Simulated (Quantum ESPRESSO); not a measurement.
# Ge(111), H on both faces, 5 bilayers against a metal electrode: a series in the charge of the slab, part 3 of 4

Wanted: a table for Ge(111), H on both faces, 5 bilayers against a metal electrode against the charge of the slab, and what can be fitted to it.

Quantum ESPRESSO 7.5; plane-wave DFT, PBE, GBRV ultrasoft pseudopotentials.

So far. Step 2 (Relaxing cell and ions of the reference):  The last row is no step: it is a fresh SCF in the final cell with a new plane-wave basis, +0 meV from the row before. Step 3 (Relaxation with pw.x of the reference): The relaxation lowers the energy by 1 meV an atom.

## Step 4: Ground state, 0 ×10¹³ e/cm²

A run under open boundaries on these atoms gives the vacuum levels.

Input file m2.esm.in:

```
&control
  prefix = 'm2.esm'
  outdir = './out'
  pseudo_dir = './pseudo'
  calculation = 'scf'
  tprnfor = .true.
/
&system
  ibrav = 0
  nat = 12
  ntyp = 2
  ecutwfc = 40
  ecutrho = 200
  occupations = 'smearing'
  smearing = 'fd'
  degauss = 0.004
  assume_isolated = 'esm'
  esm_bc = 'bc3'
  tot_charge = 0.0
/
&electrons
  conv_thr = 1e-08
  mixing_beta = 0.4
  electron_maxstep = 120
  mixing_mode = 'plain'
/
ATOMIC_SPECIES
  H   1.0080  h_pbe_v1.4.uspp.F.UPF
  Ge  72.6300  ge_pbe_v1.4.uspp.F.UPF
CELL_PARAMETERS angstrom
  4.07998114600000 0.00000000000000 0.00000000000000
  -2.03999057300000 3.53336731909939 0.00000000000000
  0.00000000000000 0.00000000000000 32.12707130817542
ATOMIC_POSITIONS crystal
  H   0.000000000000 0.000000000000 -0.220171136779
  Ge  0.000000000000 0.000000000000 -0.171654198979
  Ge  0.333333333300 0.666666666700 -0.147209052779
  Ge  0.333333333300 0.666666666700 -0.069823097679
  Ge  0.666666666700 0.333333333300 -0.043850803679
  Ge  0.666666666700 0.333333333300 0.033781162821
  Ge  0.000000000000 0.000000000000 0.059598030421
  Ge  0.000000000000 0.000000000000 0.137229996921
  Ge  0.333333333300 0.666666666700 0.163202290921
  Ge  0.333333333300 0.666666666700 0.240588246021
  Ge  0.666666666700 0.333333333300 0.265033392221
  H   0.666666666700 0.333333333300 0.313550330021
K_POINTS automatic
  18 18 1 0 0 0
```

Command:

```sh
> OMP_NUM_THREADS=1 mpirun -n 4 pw.x -nk 4 -in m2.esm.in > m2.esm.out
```

Log:

```text
[banner, memory and clock lines left out]
Program PWSCF v.7.5 starts
[citation notice left out]

[...]
Message from routine setup:
[...]
bravais-lattice index     =            0
     lattice parameter (alat)  =       7.7100  a.u.
     unit-cell volume          =    3125.4653 (a.u.)^3
     number of atoms/cell      =           12
     number of atomic types    =            2
     number of electrons       =       142.00
     number of Kohn-Sham states=           85
     kinetic-energy cutoff     =      40.0000  Ry
     charge density cutoff     =     200.0000  Ry
     scf convergence threshold =      1.0E-08
     mixing beta               =       0.4000
     number of iterations used =            8  plain     mixing
     Exchange-correlation=  SLA  PW   PBX  PBC
                           (   1   4   3   4   0   0   0)

     Effective Screening Medium Method
     Boundary Conditions: Vacuum-Slab-Metal
     total charge in unit cell        =   0.0000
     grid points for fit at edges     =        4

[...]
PseudoPot. # 1 for H  read from file:
     ./pseudo/h_pbe_v1.4.uspp.F.UPF
     Pseudo is Ultrasoft, Zval =  1.0
     Generated by new atomic code, or converted to UPF format
     Using radial grid of  615 points,  2 beta functions with:
                l(1) =   0
                l(2) =   0
     Q(r) pseudized with  8 coefficients,  rinner =    0.700

     PseudoPot. # 2 for Ge read from file:
     ./pseudo/ge_pbe_v1.4.uspp.F.UPF
     Pseudo is Ultrasoft + core correction, Zval = 14.0
     Generated by new atomic code, or converted to UPF format
     Using radial grid of  873 points,  6 beta functions with:
                l(1) =   0
                l(2) =   0
                l(3) =   1
                l(4) =   1
                l(5) =   2
                l(6) =   2
     Q(r) pseudized with  8 coefficients,  rinner =    1.400   1.400   1.400
                                                       1.400   1.400

     atomic species   valence    mass     pseudopotential
     H                 1.00     1.00800     H ( 1.00)
     Ge               14.00    72.63000     Ge( 1.00)

      6 Sym. Ops. (no inversion) found

[...]
number of k points=    37  Fermi-Dirac smearing, width (Ry)=  0.0040
[...]
Dense  grid:   149331 G-vectors     FFT dimensions: (  36,  36, 288)

     Smooth grid:   106829 G-vectors     FFT dimensions: (  32,  32, 250)

     Check: negative core charge=   -0.000001

     Initial potential from superposition of free atoms

     starting charge     141.9912, renormalised to     142.0000

     negative rho (up, down):  4.615E-04 0.000E+00
     Starting wfcs are   92 randomized atomic wfcs

     per-process dynamical memory:   301.2 Mb

     Self-consistent Calculation

     iteration #  1     ecut=    40.00 Ry     beta= 0.40
     Davidson diagonalization with overlap
     ethr =  1.00E-02,  avg # of iterations =  5.3

     Threshold (ethr) on eigenvalues was too large:
     Diagonalizing with lowered threshold

     Davidson diagonalization with overlap
     c_bands:  2 eigenvalues not converged
     c_bands:  2 eigenvalues not converged
     c_bands:  1 eigenvalues not converged
     ethr =  8.34E-05,  avg # of iterations = 17.9

     negative rho (up, down):  1.446E-04 0.000E+00

     total energy              =   -2138.80310109 Ry
     estimated scf accuracy    <       0.24462282 Ry

     iteration #  2     ecut=    40.00 Ry     beta= 0.40
[...]
negative rho (up, down):  5.777E-05 0.000E+00

[...]
total energy              =   -2138.78200476 Ry
     estimated scf accuracy    <       0.09105382 Ry

     iteration #  3     ecut=    40.00 Ry     beta= 0.40
[...]
c_bands:  1 eigenvalues not converged
     c_bands:  1 eigenvalues not converged
     c_bands:  4 eigenvalues not converged
     c_bands:  4 eigenvalues not converged
     c_bands:  5 eigenvalues not converged
     c_bands:  2 eigenvalues not converged
     c_bands:  1 eigenvalues not converged
     c_bands:  1 eigenvalues not converged
     c_bands:  1 eigenvalues not converged
     c_bands:  1 eigenvalues not converged
[...]
negative rho (up, down):  4.698E-05 0.000E+00

[...]
total energy              =   -2138.76006127 Ry
     estimated scf accuracy    <       0.33723912 Ry

     iteration #  4     ecut=    40.00 Ry     beta= 0.40
[...]
c_bands:  2 eigenvalues not converged
     c_bands:  1 eigenvalues not converged
     c_bands:  1 eigenvalues not converged
     c_bands:  1 eigenvalues not converged
[...]
negative rho (up, down):  3.177E-05 0.000E+00

[...]
total energy              =   -2138.79764676 Ry
     estimated scf accuracy    <       0.00499958 Ry

     iteration #  5     ecut=    40.00 Ry     beta= 0.40
[...]
c_bands:  3 eigenvalues not converged
     c_bands:  4 eigenvalues not converged
     c_bands:  5 eigenvalues not converged
     c_bands:  3 eigenvalues not converged
     c_bands:  5 eigenvalues not converged
     c_bands:  4 eigenvalues not converged
     c_bands:  2 eigenvalues not converged
     c_bands:  1 eigenvalues not converged
     c_bands:  1 eigenvalues not converged
     c_bands:  2 eigenvalues not converged
[...]
negative rho (up, down):  3.346E-05 0.000E+00

[...]
total energy              =   -2138.80187821 Ry
     estimated scf accuracy    <       0.00377872 Ry

     iteration #  6     ecut=    40.00 Ry     beta= 0.40
[...]
c_bands:  4 eigenvalues not converged
     c_bands:  4 eigenvalues not converged
     c_bands:  3 eigenvalues not converged
     c_bands:  2 eigenvalues not converged
     c_bands:  2 eigenvalues not converged
     c_bands:  1 eigenvalues not converged
     c_bands:  1 eigenvalues not converged
     c_bands:  1 eigenvalues not converged
     c_bands:  1 eigenvalues not converged
     c_bands:  1 eigenvalues not converged
[...]
negative rho (up, down):  6.987E-05 0.000E+00

[...]
total energy              =   -2138.80195985 Ry
     estimated scf accuracy    <       0.00382599 Ry

[...]
iteration # 11     ecut=    40.00 Ry     beta= 0.40
[...]
negative rho (up, down):  1.649E-04 0.000E+00

[...]
total energy              =   -2138.80280533 Ry
     estimated scf accuracy    <       0.00000136 Ry

     iteration # 12     ecut=    40.00 Ry     beta= 0.40
[...]
c_bands:  1 eigenvalues not converged
[...]
negative rho (up, down):  1.680E-04 0.000E+00

[...]
total energy              =   -2138.80280459 Ry
     estimated scf accuracy    <       0.00000009 Ry

     iteration # 13     ecut=    40.00 Ry     beta= 0.40
[...]
negative rho (up, down):  1.690E-04 0.000E+00

[...]
total energy              =   -2138.80280439 Ry
     estimated scf accuracy    <       0.00000002 Ry

     iteration # 14     ecut=    40.00 Ry     beta= 0.40
[...]
negative rho (up, down):  1.697E-04 0.000E+00

[...]
End of self-consistent calculation

          k = 0.0000 0.0000 0.0000 ( 13401 PWs)   bands (ev):

   -29.0335 -29.0335 -29.0215 -29.0215 -29.0170 -29.0170 -29.0103 -29.0058
   -29.0058 -29.0030 -29.0030 -29.0028 -28.9956 -28.9944 -28.9727 -28.9727
   -28.9552 -28.9552 -28.9490 -28.9490 -28.9363 -28.9363 -28.9360 -28.9360
   -28.8885 -28.8884 -28.8295 -28.8295 -28.8182 -28.8182 -28.8115 -28.8088
   -28.8088 -28.8031 -28.8001 -28.8001 -28.7899 -28.7893 -28.7819 -28.7819
   -28.7753 -28.7753 -28.7673 -28.7673 -28.7654 -28.7654 -28.7554 -28.7554
   -28.7553 -28.7553 -16.5627 -16.3425 -15.9595 -15.4331 -14.9161 -11.5181
   -10.9507  -9.8806  -8.5022  -6.9311  -5.5506  -5.5506  -5.3735  -5.3735
    -5.2292  -5.0892  -5.0892  -4.7199  -4.7199  -4.4071  -4.4071  -4.2554
    -4.1668  -4.0865  -3.8174  -3.6268  -1.6587  -1.5832  -1.5832  -1.1663
    -1.1663  -1.0540  -0.7815  -0.7811  -0.5932

          k = 0.0000 0.0642 0.0000 ( 13405 PWs)   bands (ev):

   -29.0356 -29.0343 -29.0232 -29.0221 -29.0183 -29.0178 -29.0114 -29.0067
   -29.0064 -29.0040 -29.0038 -29.0018 -28.9944 -28.9921 -28.9717 -28.9707
   -28.9542 -28.9536 -28.9475 -28.9473 -28.9347 -28.9343 -28.9339 -28.9335
   -28.8884 -28.8884 -28.8332 -28.8320 -28.8218 -28.8191 -28.8145 -28.8097
   -28.8096 -28.8034 -28.7995 -28.7989 -28.7933 -28.7895 -28.7832 -28.7800
   -28.7762 -28.7753 -28.7674 -28.7673 -28.7649 -28.7643 -28.7539 -28.7537
   -28.7531 -28.7529 -16.5310 -16.3110 -15.9283 -15.4020 -14.8843 -11.5181
   -10.9535  -9.8906  -8.5298  -7.0066  -5.9785  -5.8023  -5.6322  -5.5521
    -5.4483  -5.4101  -5.1542  -5.0723  -4.8732  -4.7763  -4.4592  -3.8199
    -3.6819  -3.5590  -3.4354  -3.2231  -1.7675  -1.5706  -1.5052  -1.2883
    -1.0848  -0.9927  -0.8625  -0.6967  -0.6929

[...]
the Fermi energy is    -4.2883 ev

!    total energy              =   -2138.80280425 Ry
     estimated scf accuracy    <          5.2E-09 Ry
     smearing contrib. (-TS)   =      -0.00007344 Ry
     internal energy E=F+TS    =   -2138.80273081 Ry

     The total energy is F=E-TS. E is the sum of the following terms:
     one-electron contribution = -220865.08796199 Ry
     hartree contribution      =  110497.41097986 Ry
     xc contribution           =    -584.24433071 Ry
     ewald contribution        =  108813.11858203 Ry

     convergence has been achieved in  14 iterations

     negative rho (up, down):  1.697E-04 0.000E+00

     Forces acting on atoms (cartesian axes, Ry/au):

     atom    1 type  1   force =     0.00000000   -0.00000000   -0.00045194
     atom    2 type  2   force =     0.00000000    0.00000000    0.00075030
     atom    3 type  2   force =     0.00000000    0.00000000    0.00111989
     atom    4 type  2   force =     0.00000000   -0.00000000    0.00021848
     atom    5 type  2   force =     0.00000000    0.00000000   -0.00069883
     atom    6 type  2   force =     0.00000000    0.00000000   -0.00061104
     atom    7 type  2   force =     0.00000000    0.00000000    0.00052494
     atom    8 type  2   force =     0.00000000    0.00000000    0.00063773
     atom    9 type  2   force =     0.00000000    0.00000000   -0.00029084
     atom   10 type  2   force =     0.00000000    0.00000000   -0.00117696
     atom   11 type  2   force =     0.00000000    0.00000000   -0.00078367
     atom   12 type  1   force =     0.00000000    0.00000000    0.00045327

     Total force =     0.002430     Total SCF correction =     0.000413
     SCF correction compared to forces is large: reduce conv_thr to get better values

[...]
```

The job ended after 5.4 min (4 MPI ranks of AMD EPYC 9R45, shared host; peak memory 1.8 GiB).

Numbers from this step:

```
Fermi energy                                                   : -4.288 eV
vacuum line at the lower end of the cell, over the Fermi level : 4.287 eV
slope of the potential above                                   : -2.73e-6 eV/Å
vacuum line at the upper end of the cell, over the Fermi level : 4.288 eV
```

Electrostatic potential energy of an electron; zero at the Fermi level. The potential energy, planar mean by z:

z (Å), potential energy, planar mean (eV) and a bar from the least value:
```
      -16        4.3 ##############################
      -15        4.3 ##############################
      -14        4.3 ##############################
      -13        4.3 ##############################
      -12        4.3 ##############################
      -11        4.3 ##############################
      -10        4.3 ##############################
       -9        4.3 ##############################
       -8        4.1 ##############################
       -7        2.4 ##########################
       -6       -3.5 ##############
       -5       -9.9 
       -4       -0.6 ####################
       -3       -0.3 ####################
       -2       -9.3 #
       -1       -4.3 ############
        0        1.9 #########################
        1       -6.8 ######
        2       -6.8 ######
        3        1.9 #########################
        4       -4.2 ############
        5       -9.2 #
        6       -0.3 ####################
        7       -0.6 ####################
        8       -9.9 
        9       -3.5 #############
       10        2.4 ##########################
       11        4.1 ##############################
       12        4.3 ##############################
       13        4.3 ##############################
       14        4.3 ##############################
       15        4.3 ##############################
```

Inside the slab this potential holds the local part of the pseudopotentials, which can be repulsive at the nuclei; only its value in the vacuum has a meaning of its own.

## Step 5: Ground state, 1 ×10¹³ e/cm²

m3.esm.in, as its differences from the input of step 4:

```diff
@@ -1,3 +1,3 @@
 &control
-  prefix = 'm2.esm'
+  prefix = 'm3.esm'
   outdir = './out'
@@ -18,3 +18,3 @@
   esm_bc = 'bc3'
-  tot_charge = 0.0
+  tot_charge = 0.01437
 /
@@ -25,2 +25,3 @@
   mixing_mode = 'plain'
+  startingpot = 'file'
 /
```

Command:

```sh
> cp -r out/m2.esm.save out/m3.esm.save
> OMP_NUM_THREADS=1 mpirun -n 4 pw.x -nk 4 -in m3.esm.in > m3.esm.out
```

Log:

```text
[banner, memory and clock lines left out]
Program PWSCF v.7.5 starts
[...]
Message from routine setup:
[...]
number of electrons       =       141.99
     number of Kohn-Sham states=           85
     kinetic-energy cutoff     =      40.0000  Ry
     charge density cutoff     =     200.0000  Ry
[...]
number of k points=    37  Fermi-Dirac smearing, width (Ry)=  0.0040
[...]
Dense  grid:   149331 G-vectors     FFT dimensions: (  36,  36, 288)
[...]
The initial density is read from file :
[...]
negative rho (up, down):  1.696E-04 0.000E+00
     Starting wfcs are   92 randomized atomic wfcs
[...]
negative rho (up, down):  1.587E-04 0.000E+00
[...]
estimated scf accuracy    <       0.06318951 Ry
[...]
negative rho (up, down):  1.282E-04 0.000E+00
[...]
estimated scf accuracy    <      73.16654558 Ry
[...]
negative rho (up, down):  1.286E-04 0.000E+00
[...]
estimated scf accuracy    <       0.07586454 Ry
[...]
negative rho (up, down):  1.288E-04 0.000E+00
[...]
estimated scf accuracy    <       0.02240293 Ry
[...]
negative rho (up, down):  1.289E-04 0.000E+00
[...]
estimated scf accuracy    <       0.01990076 Ry
[...]
negative rho (up, down):  1.304E-04 0.000E+00
[...]
estimated scf accuracy    <       0.01344831 Ry
[...]
negative rho (up, down):  1.334E-04 0.000E+00
[...]
estimated scf accuracy    <       0.00946530 Ry
[...]
negative rho (up, down):  1.387E-04 0.000E+00
[...]
estimated scf accuracy    <       0.00638510 Ry
[...]
negative rho (up, down):  1.457E-04 0.000E+00
[...]
estimated scf accuracy    <       0.00344098 Ry
[...]
negative rho (up, down):  1.536E-04 0.000E+00
[...]
estimated scf accuracy    <       0.00132051 Ry
[...]
negative rho (up, down):  1.694E-04 0.000E+00
[...]
estimated scf accuracy    <       0.00046569 Ry
[...]
negative rho (up, down):  1.703E-04 0.000E+00
[...]
estimated scf accuracy    <       0.00000137 Ry
[...]
negative rho (up, down):  1.702E-04 0.000E+00
[...]
estimated scf accuracy    <       0.00000301 Ry
[...]
negative rho (up, down):  1.709E-04 0.000E+00
[...]
estimated scf accuracy    <       0.00000290 Ry
[...]
negative rho (up, down):  1.713E-04 0.000E+00
[...]
estimated scf accuracy    <       0.00000124 Ry
[...]
negative rho (up, down):  1.725E-04 0.000E+00
[...]
estimated scf accuracy    <       0.00000087 Ry
[...]
negative rho (up, down):  1.727E-04 0.000E+00
[...]
estimated scf accuracy    <       0.00000023 Ry
[...]
negative rho (up, down):  1.726E-04 0.000E+00
[...]
estimated scf accuracy    <       0.00000002 Ry
[...]
negative rho (up, down):  1.728E-04 0.000E+00
[...]
estimated scf accuracy    <       0.00000001 Ry
[...]
negative rho (up, down):  1.727E-04 0.000E+00
[...]
estimated scf accuracy    <       0.00000001 Ry
[...]
negative rho (up, down):  1.730E-04 0.000E+00
[...]
estimated scf accuracy    <       0.00000002 Ry
[...]
negative rho (up, down):  1.730E-04 0.000E+00
[...]
the Fermi energy is    -5.5203 ev
!    total energy              =   -2138.79761473 Ry
     estimated scf accuracy    <          1.8E-09 Ry
     smearing contrib. (-TS)   =      -0.00014520 Ry
     internal energy E=F+TS    =   -2138.79746953 Ry
[...]
one-electron contribution = -220853.34948623 Ry
     hartree contribution      =  110485.66960142 Ry
     xc contribution           =    -584.23616675 Ry
     ewald contribution        =  108813.11858203 Ry
     convergence has been achieved in  22 iterations
     negative rho (up, down):  1.730E-04 0.000E+00
[...]
Total force =     0.002615     Total SCF correction =     0.000260
[...]
```

The job ended after 8 min (4 MPI ranks; peak memory 1.8 GiB; 32 min of CPU time).

Numbers from this step:

* Fermi energy: -5.520 eV
* vacuum line at the lower end of the cell, over the Fermi level: 4.374 eV
* slope of the potential above: 0.1804 eV/Å
* vacuum line at the upper end of the cell, over the Fermi level: 5.520 eV

Inside the slab this potential holds the local part of the pseudopotentials, which can be repulsive at the nuclei; only its value in the vacuum has a meaning of its own.

(Continued in part 4 of 4.)

[Logs are printed without paths, hosts, clocks, repeated set-up lines and the standing remarks that a program may print on its own settings, such as how far it seeks lower states.]

[Hosts, paths, dates, database ids (printed as entryN), source tags and the programs' standing remarks are cut or masked in the printed files.]

[Maps of the electrostatic potential energy from the unnamed code leave out the sawtooth potential of an applied field or a dipole correction, so their vacuum need not be flat; planar profiles and work functions include it.]
